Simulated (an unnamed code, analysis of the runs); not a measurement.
# Scatterers in a linear Pt chain, part 3 of 6

Which defect blocks the current most, and in which spin?

unnamed code; DFT PBE, plane waves, PAW; relaxation of a chain's period (the session's first sound run).

So far. Step 3 (The perfect wire): At the computed energy nearest the Fermi level there are 4 channels a spin, and the thermal average gives 4.00 G₀. Step 4 (Relaxing the junction, 15 atoms, defect HH set into the …): The largest force component on a free atom ends at 0.001 eV/Å, under the limit of 0.03. The first H ends nearest to Pt at 1.67 Å.

### Step 5. Transmission between the leads, 15 atoms, defect HH set into the chain

This step: DFT PBE, plane waves, PAW; transmission of a junction in a chain (unnamed code).

The cell is now read as a scatterer between two semi-infinite leads, named by two sites one period apart. The scattering states in its self-consistent potential are matched to the leads' states at each energy. One point across is taken, as for a wire in vacuum.

Input file input.yaml:

```yaml
crystal:
  lattice:
    - [7.5, 0.0, 0.0]
    - [0.0, 7.5, 0.0]
    - [0.0, 0.0, 32.0631104026]
  atoms:
    - { symbol: Pt, position: [0.5, 0.5, 0.0] }
    - { symbol: Pt, position: [0.5, 0.5, 0.073340239] }
    - { symbol: Pt, position: [0.5, 0.5, 0.146680478] }
    - { symbol: Pt, position: [0.5, 0.5, 0.220020717] }
    - { symbol: Pt, position: [0.5, 0.5, 0.291264532] }
    - { symbol: Pt, position: [0.5, 0.5, 0.3623137108] }
    - { symbol: Pt, position: [0.5, 0.5, 0.4346300742] }
    - { symbol: Pt, position: [0.5, 0.5, 0.5653649556] }
    - { symbol: Pt, position: [0.5, 0.5, 0.6376853593] }
    - { symbol: Pt, position: [0.5, 0.5, 0.7087360529] }
    - { symbol: Pt, position: [0.5, 0.5, 0.779979283] }
    - { symbol: Pt, position: [0.5, 0.5, 0.853319522] }
    - { symbol: Pt, position: [0.5, 0.5, 0.926659761] }
    - { symbol: H, position: [0.5, 0.5, 0.4866089881] }
    - { symbol: H, position: [0.5, 0.5, 0.5133846045] }
kpoints:
  mp_grid: { grid: [1, 1, 4] }
scf:
  occupations: { method: fermi_dirac, width: 0.05 }
hamiltonian:
  xc: pbe
output:
  transmission:
    e_range: [-2, 2]
    de: 0.035
    kmesh: [1, 1]
    reduced_basis: true
    leads: [[12, 0]]
  dos: { projected: true, e_range: [-4, 3] }
  write_potential: true
  write_density: true
  volumetric_format: npy
  elf: true
```

The run is started by

```console
dft run input.yaml --threads 4 --pin off --max-ram 8192MiB --backend cpu --events-out ev --progress --plain --runs-dir out
```

Numbers of over 12 decimals in the logs are rounded to 6 here.

Log:

```text
Warning: the atoms were moved onto the symmetric positions of the space group found under crystal.symmetry.tolerance 1.0e-5 (fractional; no operation is sought that the atoms, as they stand in a round, miss by more than twice it, and no atom is moved by as much as it), and the run uses the moved positions. Before a round's move an operation carried an atom to 1.55e-4 Å from where it should land, the largest such dist [...]
[...]
Crystal: 15 atoms, lattice volume = 1803.550 Å³
Basis set: ecut = 420 eV, 35395 PW (Γ)
Bands: 142, of which v1, the nominal top of the filled ones, is band 118 counted from 1 (117 counted from 0)
Symmetry: 16 space group operations
[...]
k-points: 3 of 4
[...]
SCF iter   1: F=—  HF=-162795.429125 eV  |F-HF|=—  |Δ(HF+E_count)|=         —  Δρ=6.91e-3  dr2=1.97e0  ethr=1.77e-3  ⟨swp⟩=6.7  Hψ=1559  notcnv=0  defer=12
[...]
SCF iter  13: F=-162795.466603 eV  HF=-162795.466603 eV  |F-HF|=3.27e-8  |Δ(HF+E_count)|=   3.18e-8  Δρ=1.25e-6  dr2=5.09e-8  ethr=4.24e-11  ⟨swp⟩=12.7  Hψ=1402  notcnv=0
SCF 1 converged in 13 iterations: F = -162795.466603 eV  dr2 = 5.09e-8
[...]
transmission: 40 of 240 steps passed
transmission: 80 of 240 steps passed
[...]
transmission: 240 of 240 steps passed
WARN: The output density's exchange-correlation potential varies sharply where the density is thin. Do not read a vacuum level from v_tot or v_xc, or from such a field of the output density. On a cell that repeats whose density bears no net charge and no dipole along the vacuum's axis use v_es (v_loc + v_h of the components); under efield.dipole_correction with no amplitude use v_es + v_field, which holds any externa [...]
SCF converged after 13 iterations
Free energy (F): -162795.466603 eV
[...]
Internal energy: -162795.239873 eV  (E = F + TS)
E sigma→0 (E₀):  -162795.353238 eV
Entropy (-TS):   -0.226730 eV (-15.115 meV/atom)
Fermi energy:    -2.833732 eV
[...]
--- Band table (eV) ---
  k-point 0: bands = [... 114 lower, -3.3117, -3.2459, -2.9570, -2.8536, -2.7833, -2.7833, -2.6619, -2.5422, ... 20 higher]
  k-point 1: bands = [... 114 lower, -3.3085, -3.1711, -2.9521, -2.8126, -2.8126, -2.7679, -2.6722, -2.5405, ... 20 higher]
  k-point 2: bands = [... 114 lower, -3.3069, -3.1640, -2.9216, -2.8418, -2.8418, -2.6898, -2.5986, -2.5587, ... 20 higher]
--- Transmission ---
  basis      : 497 plane waves across, 40 finite elements along
  points     : 1, standing for a mesh of 1 x 1
[...]
crystal 0  : Pt1, at the sites [12, 0], period 2.3515 Å, over 16.46 Å; its Hamiltonian steps by up to 29.5 meV: too much for a lead, lay more layers or, if its atoms are ordered, name the step of that order
[...]
filled         : 10.4 meV under the level at which it is neutral
    channels       : 4.000000e0 a spin
[...]
junction   : crystal 0 to crystal 0, 0.48 to 30.19 Å
    transmission   : 1.011655e0 a spin
    error estimate : 4.240842e-4 a spin from the reduction of the transverse basis, at the most 2.129958e-3 at -0.495000 eV
    conductance    : 1.3922e14 S/m² at 300 K (1.3922e14 on every other energy)
    error estimate : 0.0 % from the energy spacing and 0.0 % from band edges of the leads and from resonances (wavevectors taken as independent; lower de), 0.0 % from the reduction of the transverse basis, 0.4 % from the steps of its leads' Hamiltonians or their offsets (lay more layers), 0.1 % from the distance to neutral
    resistance     : 5.3678e-3 Ω µm² beyond half of each lead's own
```

Wall time 20 s (4 threads of AMD EPYC 9R45, shared host); peak memory 3.4 GiB; 73 s of CPU time.

This step gave:

```yaml
energy_at_zero_smearing: -162795.3532 eV
transmission_at_the_energy_nearest_the_fermi_level_one_spin: 1.012
step_of_the_lead_s_hamiltonian: 29.5 meV
conductance_of_the_junction: 1.011 G₀
```

Transmission, one spin against energy, zero at the Fermi level:

| energy (eV) | transmission, one spin |
| --- | --- |
| -2.000 | 0.907 |
| -1.790 | 0.906 |
| -1.615 | 0.944 |
| -1.405 | 0.981 |
| -1.195 | 1.01 |
| -0.985 | 1.01 |
| -0.810 | 0.997 |
| -0.600 | 0.995 |
| -0.495 | 1.34 |
| -0.390 | 1.01 |
| -0.215 | 1.02 |
| -0.005 | 1.01 |
| 0.205 | 0.931 |
| 0.415 | 0.760 |
| 0.590 | 0.855 |
| 0.800 | 0.895 |
| 1.010 | 0.890 |
| 1.185 | 0.912 |
| 1.395 | 0.932 |
| 1.605 | 0.947 |
| 1.815 | 0.958 |

The open channels of the lead, one spin by energy, zero at the Fermi level:

| energy (eV) | open channels of the lead, one spin |
| --- | --- |
| -2.00 | 3 |
| -1.90 | 3 |
| -1.79 | 3 |
| -1.69 | 4 |
| -1.58 | 6 |
| -1.48 | 6 |
| -1.37 | 6 |
| -1.23 | 6 |
| -1.12 | 6 |
| -1.02 | 6 |
| -0.92 | 6 |
| -0.81 | 6 |
| -0.70 | 6 |
| -0.60 | 6 |
| -0.49 | 6 |
| -0.39 | 4 |
| -0.28 | 4 |
| -0.18 | 4 |
| -0.07 | 4 |
| -0.01 | 4 |
| 0.07 | 4 |
| 0.17 | 4 |
| 0.28 | 4 |
| 0.38 | 3 |
| 0.48 | 3 |
| 0.59 | 3 |
| 0.69 | 3 |
| 0.80 | 3 |
| 0.91 | 1 |
| 1.01 | 1 |
| 1.11 | 1 |
| 1.22 | 1 |
| 1.36 | 1 |
| 1.47 | 1 |
| 1.57 | 1 |
| 1.68 | 1 |
| 1.78 | 1 |
| 1.89 | 1 |
| 1.99 | 1 |

Projected DOS an atom over height of the atomic layer and energy from the Fermi level. Layers: Pt Pt Pt Pt Pt Pt H H Pt Pt Pt Pt Pt Pt Pt (hydrogen named only where alone); broadened by a Gaussian of 0.15 eV, since few k-points sample the long cell.

Values in states/eV, 22 rows by 15 columns, each cell a mean:
```
0.1 0.1 0.1 0.1 0.1 0.1 0.1 0.1 0.1 0.1 0.1 0.1 0.1 0.1 0.1
0.3 0.2 0.3 0.2 0.1 0.2 0.0 0.0 0.2 0.1 0.2 0.3 0.2 0.3 0.4
1.2 1.1 1.1 0.8 0.6 0.5 0.1 0.1 0.5 0.6 0.8 1.1 1.1 1.2 1.3
1.0 1.3 1.5 1.3 1.2 0.9 0.1 0.1 0.9 1.2 1.3 1.5 1.3 1.0 1.0
1.1 1.3 1.5 1.6 1.4 1.1 0.0 0.0 1.1 1.4 1.6 1.5 1.3 1.1 0.9
1.9 1.2 1.2 1.8 2.1 2.0 0.1 0.1 2.0 2.1 1.8 1.2 1.2 1.9 2.0
1.5 0.9 0.9 1.3 1.7 2.5 0.1 0.1 2.5 1.7 1.3 0.9 0.9 1.5 1.9
2.8 3.5 1.6 1.2 2.6 7.7 0.1 0.1 7.7 2.6 1.2 1.6 3.5 2.8 2.7
4.4 5.6 3.7 2.2 2.5 7.7 0.1 0.1 7.7 2.5 2.2 3.7 5.6 4.4 3.9
3.4 3.3 4.2 3.4 1.9 3.3 0.1 0.1 3.3 1.9 3.4 4.2 3.3 3.4 3.8
3.3 3.6 4.1 2.9 3.8 3.4 0.1 0.1 3.4 3.8 2.9 4.1 3.6 3.3 4.6
4.8 4.2 4.3 1.6 4.8 2.1 0.1 0.1 2.1 4.8 1.6 4.3 4.2 4.8 4.1
5.3 3.7 3.9 4.9 4.0 2.2 0.1 0.1 2.2 4.0 4.9 3.9 3.7 5.3 3.8
1.8 1.6 3.5 6.7 3.4 1.3 0.1 0.1 1.3 3.4 6.7 3.5 1.6 1.8 1.2
0.3 1.6 0.8 2.4 1.0 1.2 0.0 0.0 1.2 1.0 2.4 0.8 1.6 0.3 1.4
0.1 1.3 0.1 1.0 0.3 1.0 0.1 0.1 1.0 0.3 1.0 0.1 1.3 0.1 1.3
1.0 0.6 0.7 0.6 0.7 0.9 0.1 0.1 0.9 0.7 0.6 0.7 0.6 1.0 0.4
1.3 0.6 0.9 0.6 0.9 1.1 0.0 0.0 1.1 0.9 0.6 0.9 0.6 1.3 0.5
0.5 0.6 1.4 0.2 1.2 0.8 0.0 0.0 0.8 1.2 0.2 1.4 0.6 0.5 1.4
0.9 1.2 1.3 0.1 1.4 0.7 0.0 0.0 0.7 1.4 0.1 1.3 1.2 0.9 0.9
1.6 1.9 0.9 0.3 1.3 0.6 0.1 0.1 0.6 1.3 0.3 0.9 1.9 1.6 0.6
2.9 1.4 0.4 0.6 1.0 0.5 0.1 0.1 0.5 1.0 0.6 0.4 1.4 2.9 3.2
```
Columns: height of the atomic layer (Å) from 2.35 to 32.1 (not evenly spaced); rows upwards: energy from the Fermi level (eV) from -3.98 to 1.47.

Electrostatic potential energy in the ca plane at fractional y = 0.500, with atoms of Pt and H within 0.2 Å of it. With pseudopotentials it is smooth inside the atoms' cores, unlike the true potential.

Ten even steps from '0' (-76 eV) to '9' (3 eV), each cell a mean:
```
99999999999999999999999999999999999999999999
99999999999999999999999999999999999999999999
99999999999999999999999999999999999999999999
99999999999999999999999999999999999999999999
99999999999999999999999999999999999999999999
99999999999999999999999999999999999999999999
99999999999999999999999999999999999999999999
65689875679876678986578999999875689976578986
20158730147731137851026888888731148741137851
00037500026610016730004744537500027620015720
00047610037620026740015866768610037720016730
43478853368863358874357999999853468863358864
88899988889988889998889999999988899988889998
99999999999999999999999999999999999999999999
99999999999999999999999999999999999999999999
99999999999999999999999999999999999999999999
99999999999999999999999999999999999999999999
99999999999999999999999999999999999999999999
99999999999999999999999999999999999999999999
99999999999999999999999999999999999999999999
```
Columns run along c (16.0 Å, from fractional 0.21 to 0.71 of the cell; values clipped at the 3rd and 97th percentile), rows up along a (7.5 Å). Atoms in or near the plane, at fractional coordinates: Pt at (0.22, 0.50), Pt at (0.29, 0.50), Pt at (0.36, 0.50), Pt at (0.43, 0.50), Pt at (0.57, 0.50), Pt at (0.64, 0.50), Pt at (0.71, 0.50), H at (0.49, 0.50), H at (0.51, 0.50).

Valence density in the ca plane at fractional y = 0.500, with atoms of Pt and H within 0.2 Å of it. It is the smooth field of the valence electrons, not physical close to the nuclei.

Ten steps, logarithmic in the rise over the least value, from '0' (0 e/Å³) to '9' (11 e/Å³), each cell a mean:
```
00000000000000000000000000000000000000000000
00000000000000000000000000000000000000000000
00000000000000000000000000000000000000000000
00000000000000000000000000000000000000000000
00000000000000000000000000000000000000000000
11100011100001100001110000000001100001110001
23221123221123321122321100000123221122321122
56543356643346643245653211112356543346643345
89864579864478874468985333333579864468875468
99975689985589985479996455554689985589986579
89974589975579985479986444444589975579985479
67753467753357764357764222222467753357764357
34422234432234432224432110011234432234432224
11111111111111111111111000000111111111111111
00000000000000000000000000000000000000000000
00000000000000000000000000000000000000000000
00000000000000000000000000000000000000000000
00000000000000000000000000000000000000000000
00000000000000000000000000000000000000000000
00000000000000000000000000000000000000000000
```
Columns run along c (16.0 Å, from fractional 0.21 to 0.71 of the cell), rows up along a (7.5 Å). Atoms in or near the plane, at fractional coordinates: Pt at (0.22, 0.50), Pt at (0.29, 0.50), Pt at (0.36, 0.50), Pt at (0.43, 0.50), Pt at (0.57, 0.50), Pt at (0.64, 0.50), Pt at (0.71, 0.50), H at (0.49, 0.50), H at (0.51, 0.50).

ELF in the ca plane at fractional y = 0.500, with atoms of Pt and H within 0.2 Å of it. It is the smooth field of the valence electrons, not physical close to the nuclei.

Ten even steps from '0' (0.00) to '9' (0.98), each cell a mean:
```
00000000000000000000000000000000000000000000
00000000000000000000000000000000000000000000
00000000000000000000000000000000000000000000
01000001100000000001100000000001100000000000
11111112111111111111111000000111111111111111
22221222221122221222221100000122222122221122
33322233322223322233332111111233332223332223
45433335433334432334542245542245433234533334
56643356643346653346653489984356643346653346
67653467753367763356664599996466753367764357
66643366653356653346664499995466653356653346
56533345533345543335553367763345543335543335
34333234332334432333432122221234333223432333
23322223322223322223322100001123322223322223
22211122211112211112221000000112211112211112
11100011110001110011110000000011110011110001
00000000000000000000000000000000000000000000
00000000000000000000000000000000000000000000
00000000000000000000000000000000000000000000
00000000000000000000000000000000000000000000
```
Columns run along c (16.0 Å, from fractional 0.21 to 0.71 of the cell), rows up along a (7.5 Å). Atoms in or near the plane, at fractional coordinates: Pt at (0.22, 0.50), Pt at (0.29, 0.50), Pt at (0.36, 0.50), Pt at (0.43, 0.50), Pt at (0.57, 0.50), Pt at (0.64, 0.50), Pt at (0.71, 0.50), H at (0.49, 0.50), H at (0.51, 0.50).

By hand: the program gives 1.3922 × 10^14 S/m² over the cell's cross-section of 56.25 Å² = 5.625 × 10^-19 m², so one cell conducts 7.831 × 10^-5 S. Divided by G0 = 2e²/h = 7.748 × 10^-5 S this is 1.01 G0, a resistance of 12.8 kΩ.

The conductance is 1.01 G₀, with 4 channels a spin open in the lead. The lead's Hamiltonian steps by 29.5 meV, which the program calls too much for a lead.

### Step 6. Conductance and thermopower from T(E), 15 atoms

This step: Landauer integrals over the computed T(E), interpolated linearly between its energies (analysis of the runs above).

Conductance and thermopower are moments of T(E) over the thermal window; sliding the window along E stands for a gate that leaves T(E) rigid.

Numbers from this step:

| Quantity | Value |
| --- | --- |
| conductance at 300 K, interpolated from T(E) | 1.011 G₀ |
| thermopower at 300 K | 0.5530 μV/K |
| Lorenz number over L0 | 0.9955 |

T(E) held rigid; rough near sharp steps of T(E). The conductance at 300 K by shift of the leads' level:

shift of the leads' level (eV), conductance at 300 K (G₀) and a bar from the least value:
```
     -1.6       0.95 #####################
     -1.4       0.98 #########################
     -1.2       1.01 ############################
     -1.0       1.01 #############################
     -0.8       1.00 ###########################
     -0.6       1.00 ############################
     -0.4       1.02 ##############################
     -0.2       1.02 #############################
      0.0       1.01 #############################
      0.2       0.92 ###################
      0.4       0.76 
      0.6       0.86 ###########
      0.8       0.89 ###############
      1.0       0.89 ###############
      1.2       0.91 ##################
      1.4       0.93 ####################
      1.6       0.95 #####################
```

T(E) held rigid; rough near sharp steps of T(E). Table of thermopower at 300 K by shift of the leads' level:

| shift of the leads' level (eV) | thermopower at 300 K (μV/K) |
| --- | --- |
| -1.65 | -1.49 |
| -1.55 | -1.36 |
| -1.45 | -1.33 |
| -1.40 | -1.27 |
| -1.30 | -0.986 |
| -1.20 | -0.540 |
| -1.10 | -0.0569 |
| -1.05 | 0.157 |
| -0.95 | 0.460 |
| -0.85 | 0.487 |
| -0.75 | 0.213 |
| -0.65 | -0.837 |
| -0.60 | -3.23 |
| -0.50 | -1.84 |
| -0.40 | 3.10 |
| -0.30 | -0.0960 |
| -0.20 | 0.0459 |
| -0.15 | 0.160 |
| -0.05 | 0.337 |
| 0.05 | 1.16 |
| 0.15 | 5.23 |
| 0.20 | 8.79 |
| 0.30 | 10.1 |
| 0.40 | -3.32 |
| 0.50 | -4.75 |
| 0.60 | -3.06 |
| 0.65 | -2.31 |
| 0.75 | -0.633 |
| 0.85 | 1.00 |
| 0.95 | -0.711 |
| 1.05 | -1.14 |
| 1.10 | -1.05 |
| 1.20 | -0.875 |
| 1.30 | -0.733 |
| 1.40 | -0.623 |
| 1.45 | -0.576 |
| 1.55 | -0.498 |
| 1.65 | -0.436 |

The two levels move by half the bias each and T(E) is held rigid. Current from the zero-bias T(E) against bias:

| bias (V) | current from the zero-bias T(E) (μA) |
| --- | --- |
| 0.000 | 0 |
| 0.100 | 7.83 |
| 0.200 | 15.6 |
| 0.300 | 23.4 |
| 0.400 | 31.0 |
| 0.500 | 38.4 |
| 0.600 | 45.5 |
| 0.700 | 52.5 |
| 0.800 | 59.3 |
| 0.900 | 66.3 |
| 1.000 | 73.6 |
| 1.100 | 81.0 |
| 1.200 | 88.3 |
| 1.300 | 95.5 |
| 1.400 | 103 |
| 1.500 | 110 |
| 1.600 | 117 |
| 1.700 | 125 |
| 1.800 | 132 |
| 1.900 | 139 |
| 2.000 | 147 |

By hand, Mott's formula: S = −(π²k²T/3e) d ln T/dE, and π²k²T/3e = 7.33 μV/K × eV at 300 K. The computed T is 1.01 at -0.075 eV and 1.01 at +0.065 eV, so d ln T/dE ≈ -0.0549 per eV and S ≈ 0.403 μV/K, against 0.553 from the integrals.

The thermopower is 0.553 μV/K. The Lorenz ratio is 1.00, where the Wiedemann-Franz law gives 1. Moving the level by up to 0.1 eV either way gives 0.25 to 2.6 μV/K.

(Continued in part 4 of 6.)

[Logs are printed without paths, hosts, clocks, repeated set-up lines and the standing remarks that a program may print on its own settings, such as how far it seeks lower states.]

[Hosts, paths, dates, database ids (printed as entryN), source tags and the programs' standing remarks are cut or masked in the printed files.]
